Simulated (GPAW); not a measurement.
# Ti chain with one Pd atom in line: current against bias, fitted and tested on a withheld row

System: Ti chain with one Pd atom in line, 14 Ti and 1 Pd in the cell. Cell as run: a = 9.000, b = 9.000, c = 34.581 Å, angles 90.0, 90.0, 90.0°, 15 atoms. From the study “The basis that the transmission of a Ti chain with one Pd atom in line needs”.

Method: GPAW LCAO, PAW setups; Landauer transmission from Green's functions with principal layers (ASE), zero bias; GPAW LCAO, PAW setups; Landauer transmission from Green's functions with principal layers (ASE), zero bias (GPAW 26.7.0). Settings shared by all rows: DZP basis, PBE, grid spacing 0.2 Å, smearing width 0.1 eV, energies (-3, 3, 0.075) eV, broadening 0.0001 eV, 1×1×3 SCF mesh, 10 k-points along the leads, period 11.5 Å, temperature 500 K. The geometry was built from estimated bond lengths and not relaxed, so the numbers describe this model structure. The run had no spin polarisation, so a magnetic state, which chains and small molecules with open shells often have, wasn't tested. The currents use the zero-bias T(E) throughout, which holds only while the bias is small against the distance to the nearest feature.

Current through one cell, from the zero-bias transmission. not self-consistent under bias; the bias window is split evenly.

Results; the value marked ? is withheld:

```
bias (V)  current (μA)
     0.1          18.0
     0.2          36.0
     0.5          90.0
       1             ?
     1.5         245.3
       2         304.5
```

What current should the row at bias = 1 V hold? Fit a suitable law to the other rows.

**Law.** With a transmission fixed at zero bias and a window split evenly, the current is odd in the bias: the first term is the conductance and the next ones follow the change of the transmission across the window. In symbols, I = c1 V + c3 V³ + c5 V⁵, with current in μA.

**Fit.** Least squares on 5 rows gives c1 = 181.881, c3 = -9.1056 and c5 = 0.42436.

```
bias (V)  computed     fit  computed − fit
     0.1      18.0   18.18           -0.18
     0.2      36.0   36.30           -0.30
     0.5      90.0   89.82            0.18
     1.5     245.3  245.31           -0.01
       2     304.5  304.50            0.00
```

In this fit the linear term is a conductance of 2.35 G₀ (G₀ = 77.48 μS).

**Prediction.** At bias = 1 V the law predicts 173.20 μA. The computed value is 172.6 μA, 0.60 below the prediction (0.3 % of it). The row lies between fitted rows, so this is an interpolation. The miss is 3.4 times the rms residual of the fit, 0.18.

Cost of the run (GPAW, transmission, PBE, LCAO, Ti14Pd, 15 atoms, k-mesh 1×1×3, basis dzp, transverse mesh 1×1): 6 min of wall time on 1 thread of Arm Neoverse N1, shared host.

[Logs are printed without paths, hosts, clocks, repeated set-up lines and the standing remarks that a program may print on its own settings, such as how far it seeks lower states.]

[Hosts, paths, dates, database ids (printed as entryN), source tags and the programs' standing remarks are cut or masked in the printed files.]
